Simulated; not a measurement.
# In in place of Cd at several sites of amorphous Zn12Cd27Se39 (78 atoms), part 2 of 3

At which site of amorphous Zn12Cd27Se39 (78 atoms) does In in place of Cd cost least, and what about the site decides it?

Kohn-Sham DFT, PBE, PAW (set soft_2), plane waves.

The cell: 12 Zn, 27 Cd and 39 Se. The quench rate of 50 K/ps is orders of magnitude faster than experiment. The network of bonds at the start is that of the classical potential that made the cell. The Brillouin zone is sampled at Γ only, in a cell whose shortest periodic width is 13 Å.

So far. Step 2 (Single point at the start): The r.m.s. force at the start is 0.37 eV/Å.

### Step 3. Relaxation

The atoms are relaxed in the fixed cell, aiming at the force tolerance of the input.

File input.yaml:

```yaml
crystal:
  lattice:
    - [12.7745, 0.0, 0.0]
    - [0.0, 12.7745, 0.0]
    - [0.0, 0.0, 12.7745]
  atoms:
    [... the 78 atom lines of step 2 ...]
kpoints:
  mp_grid: { grid: [1, 1, 1] }
hamiltonian:
  xc: pbe
scf:
  occupations: { method: gaussian, width: 0.05 }
output:
  forces: true
relax:
  f_tol: 0.05
  max_steps: 120
```

On the command line:

```
> dft run input.yaml --threads 4 --pin off --max-ram 8192MiB --backend cpu --events-out ev --progress --plain --runs-dir out
```

Numbers of over 12 decimals in the logs are rounded to 6 here.

Output:

```text
[...]
Crystal: 78 atoms, lattice volume = 2084.643 Å³
Basis set: ecut = 420 eV, 40651 PW (Γ), exchange–correlation on 180×180×180 points (8 copies of the dense FFT grid, shifted against one another)
Bands: 785, of which v1, the nominal top of the filled ones, is band 654 counted from 1 (653 counted from 0)
Symmetry: 1 space group operations
[...]
k-points: 1
[...]
SCF iter   1: F=—  HF=-476020.734275 eV  |F-HF|=—  |Δ(HF+E_count)|=         —  Δρ=3.51e-3  dr2=1.18e0  ethr=1.77e-3  ⟨swp⟩=5.0  Hψ=2526  notcnv=0  defer=65
[...]
SCF iter  11: F=-476020.683882 eV  HF=-476020.683919 eV  |F-HF|=3.66e-5  |Δ(HF+E_count)|=   6.44e-6  Δρ=2.83e-5  dr2=4.22e-5  ethr=4.78e-9  ⟨swp⟩=3.0  Hψ=1775  notcnv=0
SCF 1 converged in 11 iterations: F = -476020.683882 eV  dr2 = 4.22e-5
[...]
relax step   1: F+E_penalty+E_count = -476020.68388216 eV  Δ(F+E_penalty+E_count) = +0.000e0 eV  max|allowed force component| = 1.350e0 eV/Å  Δτ_max = 0.0000 Å  (11 SCF iters, dr2 threshold 6.25e-5 eV, accepted)
[...]
relax step   2: F+E_penalty+E_count = -476023.15185376 eV  Δ(F+E_penalty+E_count) = -2.468e0 eV  max|allowed force component| = 4.074e-1 eV/Å  Δτ_max = 0.1948 Å  (13 SCF iters, dr2 threshold 1.00e-4 eV, accepted)
[...]
relax step   3: F+E_penalty+E_count = -476024.14629030 eV  Δ(F+E_penalty+E_count) = -9.944e-1 eV  max|allowed force component| = 3.773e-1 eV/Å  Δτ_max = 0.1949 Å  (14 SCF iters, dr2 threshold 1.04e-5 eV, accepted)
relax step   4: F+E_penalty+E_count = -476024.98874925 eV  Δ(F+E_penalty+E_count) = -8.425e-1 eV  max|allowed force component| = 6.142e-1 eV/Å  Δτ_max = 0.1951 Å  (10 SCF iters, dr2 threshold 1.30e-5 eV, accepted)
relax step   5: F+E_penalty+E_count = -476025.49813038 eV  Δ(F+E_penalty+E_count) = -5.094e-1 eV  max|allowed force component| = 9.564e-1 eV/Å  Δτ_max = 0.1975 Å  (9 SCF iters, dr2 threshold 1.00e-4 eV, accepted)
relax step   6: F+E_penalty+E_count = -476026.02194060 eV  Δ(F+E_penalty+E_count) = -5.238e-1 eV  max|allowed force component| = 2.231e-1 eV/Å  Δτ_max = 0.1949 Å  (8 SCF iters, dr2 threshold 1.00e-4 eV, accepted)
relax step   7: F+E_penalty+E_count = -476026.38423654 eV  Δ(F+E_penalty+E_count) = -3.623e-1 eV  max|allowed force component| = 2.169e-1 eV/Å  Δτ_max = 0.1951 Å  (10 SCF iters, dr2 threshold 3.11e-6 eV, accepted)
relax step   8: F+E_penalty+E_count = -476026.72528381 eV  Δ(F+E_penalty+E_count) = -3.410e-1 eV  max|allowed force component| = 2.610e-1 eV/Å  Δτ_max = 0.1952 Å  (9 SCF iters, dr2 threshold 2.94e-6 eV, accepted)
relax step   9: F+E_penalty+E_count = -476027.02339716 eV  Δ(F+E_penalty+E_count) = -2.981e-1 eV  max|allowed force component| = 2.459e-1 eV/Å  Δτ_max = 0.1984 Å  (7 SCF iters, dr2 threshold 6.44e-5 eV, accepted)
relax step  10: F+E_penalty+E_count = -476027.26585395 eV  Δ(F+E_penalty+E_count) = -2.425e-1 eV  max|allowed force component| = 2.608e-1 eV/Å  Δτ_max = 0.1950 Å  (7 SCF iters, dr2 threshold 5.36e-5 eV, accepted)
relax step  11: F+E_penalty+E_count = -476027.45598537 eV  Δ(F+E_penalty+E_count) = -1.901e-1 eV  max|allowed force component| = 2.630e-1 eV/Å  Δτ_max = 0.1952 Å  (6 SCF iters, dr2 threshold 6.04e-5 eV, accepted)
relax step  12: F+E_penalty+E_count = -476027.58178748 eV  Δ(F+E_penalty+E_count) = -1.258e-1 eV  max|allowed force component| = 1.911e-1 eV/Å  Δτ_max = 0.1950 Å  (6 SCF iters, dr2 threshold 6.91e-5 eV, accepted)
relax step  13: F+E_penalty+E_count = -476027.68357830 eV  Δ(F+E_penalty+E_count) = -1.018e-1 eV  max|allowed force component| = 1.608e-1 eV/Å  Δτ_max = 0.2000 Å  (7 SCF iters, dr2 threshold 1.93e-5 eV, accepted)
relax step  14: F+E_penalty+E_count = -476027.77459118 eV  Δ(F+E_penalty+E_count) = -9.101e-2 eV  max|allowed force component| = 1.292e-1 eV/Å  Δτ_max = 0.1951 Å  (7 SCF iters, dr2 threshold 1.37e-5 eV, accepted)
relax step  15: F+E_penalty+E_count = -476027.83103160 eV  Δ(F+E_penalty+E_count) = -5.644e-2 eV  max|allowed force component| = 2.484e-1 eV/Å  Δτ_max = 0.1995 Å  (8 SCF iters, dr2 threshold 1.08e-5 eV, accepted)
relax step  16: F+E_penalty+E_count = -476027.87331141 eV  Δ(F+E_penalty+E_count) = -4.228e-2 eV  max|allowed force component| = 2.066e-1 eV/Å  Δτ_max = 0.1821 Å  (7 SCF iters, dr2 threshold 3.98e-5 eV, accepted)
relax step  17: F+E_penalty+E_count = -476027.93854738 eV  Δ(F+E_penalty+E_count) = -6.524e-2 eV  max|allowed force component| = 1.336e-1 eV/Å  Δτ_max = 0.1979 Å  (7 SCF iters, dr2 threshold 2.95e-5 eV, accepted)
relax step  18: F+E_penalty+E_count = -476028.04202230 eV  Δ(F+E_penalty+E_count) = -1.035e-1 eV  max|allowed force component| = 1.839e-1 eV/Å  Δτ_max = 0.1993 Å  (8 SCF iters, dr2 threshold 7.47e-6 eV, accepted)
relax step  19: F+E_penalty+E_count = -476028.16441851 eV  Δ(F+E_penalty+E_count) = -1.224e-1 eV  max|allowed force component| = 1.650e-1 eV/Å  Δτ_max = 0.1993 Å  (7 SCF iters, dr2 threshold 1.42e-5 eV, accepted)
relax step  20: F+E_penalty+E_count = -476028.26832006 eV  Δ(F+E_penalty+E_count) = -1.039e-1 eV  max|allowed force component| = 1.529e-1 eV/Å  Δτ_max = 0.1980 Å  (7 SCF iters, dr2 threshold 2.19e-5 eV, accepted)
relax step  21: F+E_penalty+E_count = -476028.36371676 eV  Δ(F+E_penalty+E_count) = -9.540e-2 eV  max|allowed force component| = 1.456e-1 eV/Å  Δτ_max = 0.2000 Å  (7 SCF iters, dr2 threshold 1.88e-5 eV, accepted)
relax step  22: F+E_penalty+E_count = -476028.43830772 eV  Δ(F+E_penalty+E_count) = -7.459e-2 eV  max|allowed force component| = 2.059e-1 eV/Å  Δτ_max = 0.1937 Å  (7 SCF iters, dr2 threshold 1.82e-5 eV, accepted)
relax step  23: F+E_penalty+E_count = -476028.49926210 eV  Δ(F+E_penalty+E_count) = -6.095e-2 eV  max|allowed force component| = 1.136e-1 eV/Å  Δτ_max = 0.1955 Å  (6 SCF iters, dr2 threshold 3.84e-5 eV, accepted)
relax step  24: F+E_penalty+E_count = -476028.54679505 eV  Δ(F+E_penalty+E_count) = -4.753e-2 eV  max|allowed force component| = 6.924e-2 eV/Å  Δτ_max = 0.1907 Å  (7 SCF iters, dr2 threshold 3.93e-6 eV, accepted)
relax step  25: F+E_penalty+E_count = -476028.55959136 eV  Δ(F+E_penalty+E_count) = -1.280e-2 eV  max|allowed force component| = 9.467e-2 eV/Å  Δτ_max = 0.2000 Å  (11 SCF iters, accepted)
relax step  26: F+E_penalty+E_count = -476028.57969843 eV  Δ(F+E_penalty+E_count) = -2.011e-2 eV  max|allowed force component| = 1.480e-1 eV/Å  Δτ_max = 0.0658 Å  (7 SCF iters, dr2 threshold 3.33e-6 eV, accepted)
relax step  27: F+E_penalty+E_count = -476028.58427680 eV  Δ(F+E_penalty+E_count) = -4.578e-3 eV  max|allowed force component| = 5.234e-2 eV/Å  Δτ_max = 0.0580 Å  (5 SCF iters, dr2 threshold 2.19e-5 eV, accepted)
relax step  28: F+E_penalty+E_count = -476028.57320777 eV  Δ(F+E_penalty+E_count) = +1.107e-2 eV  max|allowed force component| = 2.389e-1 eV/Å  Δτ_max = 0.0763 Å  (9 SCF iters, rejected (line search))
[...]
relax step  29: F+E_penalty+E_count = -476028.58862794 eV  Δ(F+E_penalty+E_count) = -4.351e-3 eV  max|allowed force component| = 2.883e-2 eV/Å  Δτ_max = 0.0370 Å  (9 SCF iters, accepted)
SCF converged after 9 iterations
Free energy (F): -476028.588628 eV
[...]
Internal energy: -476028.588628 eV  (E = F + TS)
E sigma→0 (E₀):  -476028.588628 eV
Fermi energy:    8.034093 eV
[...]
--- Forces (eV/Å), atoms counted from 1 ---
  atom   1  Zn     0.00014115    -0.00255212     0.00464584
  atom   2  Zn    -0.00913414    -0.00081636    -0.00112538
  atom   3  Zn     0.00100281     0.00124831    -0.00439574
  atom   4  Zn    -0.00028110     0.00469773     0.00012587
  atom   5  Zn     0.00775122     0.00490360     0.00155141
  atom   6  Zn     0.00289399     0.00179828     0.00440027
  atom   7  Zn    -0.00258931     0.00046363     0.00102701
  atom   8  Zn     0.00113821    -0.00537546    -0.00495415
  atom   9  Zn    -0.00655392    -0.00209117     0.00275724
  atom  10  Zn     0.00069174    -0.00490887     0.00514805
  atom  11  Zn    -0.00219623     0.00387860     0.00124616
  atom  12  Zn     0.00894778     0.00384831    -0.00724297
  atom  13  Cd     0.00542253    -0.00272480     0.00168390
  atom  14  Cd     0.00371425     0.00568284    -0.00066574
[...]
atom  77  Se     0.00843992    -0.00734459     0.00144557
  atom  78  Se     0.00279540    -0.00089787     0.00268438
  max |Σ_I F_I| component: 1.54e-5 eV/Å
--- Relaxed structure (29 steps of the walk, 28 accepted, 0 SCFs on fresh bases) ---
  F+E_penalty+E_count = -476028.58862794 eV   max|allowed force component| = 2.883e-2 eV/Å
  atoms:
    - { symbol: Zn, position: [0.707757, 0.698167, 0.387140] }
    - { symbol: Zn, position: [0.525833, 0.353796, 0.864751] }
    - { symbol: Zn, position: [0.748298, 0.088542, 0.792632] }
    - { symbol: Zn, position: [0.542682, 0.137286, 0.278315] }
[...]
- { symbol: Se, position: [0.079048, 0.806332, 0.953263] }
```

Elapsed: 22 min, on 4 threads of Arm Neoverse V1, shared host; peak memory 3.9 GiB.

The relaxation converged after 29 steps, 7.90 eV below its start, with a largest force component of 0.029 eV/Å.

### Step 4. Single point at the relaxed geometry

The electronic structure is read at the final geometry, in a run of its own.

File input.yaml:

```yaml
crystal:
  lattice:
    - [12.7745, 0.0, 0.0]
    - [0.0, 12.7745, 0.0]
    - [0.0, 0.0, 12.7745]
  atoms:
    - { symbol: Zn, position: [0.70776, 0.69817, 0.38714] }
    - { symbol: Zn, position: [0.52583, 0.3538, 0.86475] }
    - { symbol: Zn, position: [0.7483, 0.08854, 0.79263] }
    - { symbol: Zn, position: [0.54268, 0.13729, 0.27832] }
    - { symbol: Zn, position: [0.22333, 0.45288, 0.62938] }
    - { symbol: Zn, position: [0.01501, 0.31114, 0.88053] }
    [... 66 atom lines left out ...]
    - { symbol: Se, position: [0.12575, 0.4571, 0.80043] }
    - { symbol: Se, position: [0.67195, 0.53969, 0.49663] }
    - { symbol: Se, position: [0.62608, 0.5222, 0.89205] }
    - { symbol: Se, position: [0.15122, 0.69257, 0.43166] }
    - { symbol: Se, position: [0.02631, 0.91662, 0.19119] }
    - { symbol: Se, position: [0.07905, 0.80633, 0.95326] }
kpoints:
  mp_grid: { grid: [1, 1, 1] }
hamiltonian:
  xc: pbe
scf:
  occupations: { method: gaussian, width: 0.05 }
output:
  forces: true
  stress: true
  populations: true
  dos:
    method: { smearing: { sigma: 0.1 } }
    de: 0.1
    projected: { site_lists: { Cd: [Cd], Se: [Se], Zn: [Zn] } }
  eigenvalues: true
  write_density: true
  write_potential: true
  volumetric_format: npy
```

Output:

```text
[...]
Crystal: 78 atoms, lattice volume = 2084.643 Å³
Basis set: ecut = 420 eV, 40651 PW (Γ), exchange–correlation on 180×180×180 points (8 copies of the dense FFT grid, shifted against one another)
Bands: 785, of which v1, the nominal top of the filled ones, is band 654 counted from 1 (653 counted from 0)
Symmetry: 1 space group operations
[...]
k-points: 1
[...]
SCF iter   1: F=—  HF=-476028.592581 eV  |F-HF|=—  |Δ(HF+E_count)|=         —  Δρ=1.58e-3  dr2=1.46e-1  ethr=1.77e-3  ⟨swp⟩=5.0  Hψ=2523  notcnv=0  defer=67
[...]
SCF iter  10: F=-476028.588627 eV  HF=-476028.588627 eV  |F-HF|=2.79e-8  |Δ(HF+E_count)|=   1.41e-7  Δρ=1.75e-6  dr2=6.82e-8  ethr=7.65e-12  ⟨swp⟩=15.0  Hψ=6970  notcnv=0
SCF 1 converged in 10 iterations: F = -476028.588627 eV  dr2 = 6.82e-8
[...]
SCF converged after 10 iterations
Free energy (F): -476028.588627 eV
[...]
Internal energy: -476028.588627 eV  (E = F + TS)
E sigma→0 (E₀):  -476028.588627 eV
Fermi energy:    8.034093 eV
[...]
--- Forces (eV/Å), atoms counted from 1 ---
  atom   1  Zn     0.00016651    -0.00267104     0.00442741
  atom   2  Zn    -0.00917485    -0.00102062    -0.00087857
  atom   3  Zn     0.00118887     0.00117161    -0.00413941
  atom   4  Zn     0.00027925     0.00408406    -0.00030148
  atom   5  Zn     0.00790787     0.00521123     0.00168018
  atom   6  Zn     0.00310694     0.00187133     0.00459681
  atom   7  Zn    -0.00234408     0.00042784     0.00052170
  atom   8  Zn     0.00138534    -0.00541208    -0.00512455
  atom   9  Zn    -0.00631748    -0.00188436     0.00278700
  atom  10  Zn     0.00013367    -0.00469851     0.00448532
  atom  11  Zn    -0.00209414     0.00325120     0.00157909
  atom  12  Zn     0.00903440     0.00391079    -0.00735492
  atom  13  Cd     0.00573515    -0.00212752     0.00194334
  atom  14  Cd     0.00377239     0.00528447    -0.00069002
[...]
atom  77  Se     0.00840134    -0.00728614     0.00144398
  atom  78  Se     0.00293637    -0.00067830     0.00290956
  max |Σ_I F_I| component: 3.93e-5 eV/Å
--- Stress (GPa, compression-positive) ---
        1.223023      -1.004876       0.033513
       -1.004876       0.643502      -0.369526
        0.033513      -0.369526       1.311576
  P = ⅓ Tr σ = 1.0594 GPa (10.594 kbar)
--- Band table (eV) ---
[...]
--- Löwdin populations: 78 sites ---
  site symbol       q [e]
     0     Zn     10.8089
     1     Zn     10.7923
     2     Zn     10.7981
[...]
77     Se     16.9429
  spilling = 0.006055 (of n_electrons = 1308.000000)
```

Run time: 97 s. Hardware: 4 threads; peak memory 4 GiB.

Numbers from this run:

```
free energy                                      : -476028.5886 eV
free energy per atom                             : -6102.9306 eV/atom
SCF cycles                                       : 10
pressure                                         : 1.059 GPa
r.m.s. force component                           : 0.00519 eV/Å
longest force                                    : 0.03067 eV/Å
Fermi energy                                     : 8.034 eV
gap (highest filled to lowest empty level) : 0.6494 eV
spilling of the projection                       : 0.006055
```

(Part 2 of 3 ends here.)

[Logs are printed without paths, hosts, clocks, repeated set-up lines and the standing remarks that a program may print on its own settings, such as how far it seeks lower states.]

[Hosts, paths, dates, database ids (printed as entryN), source tags and the programs' standing remarks are cut or masked in the printed files.]
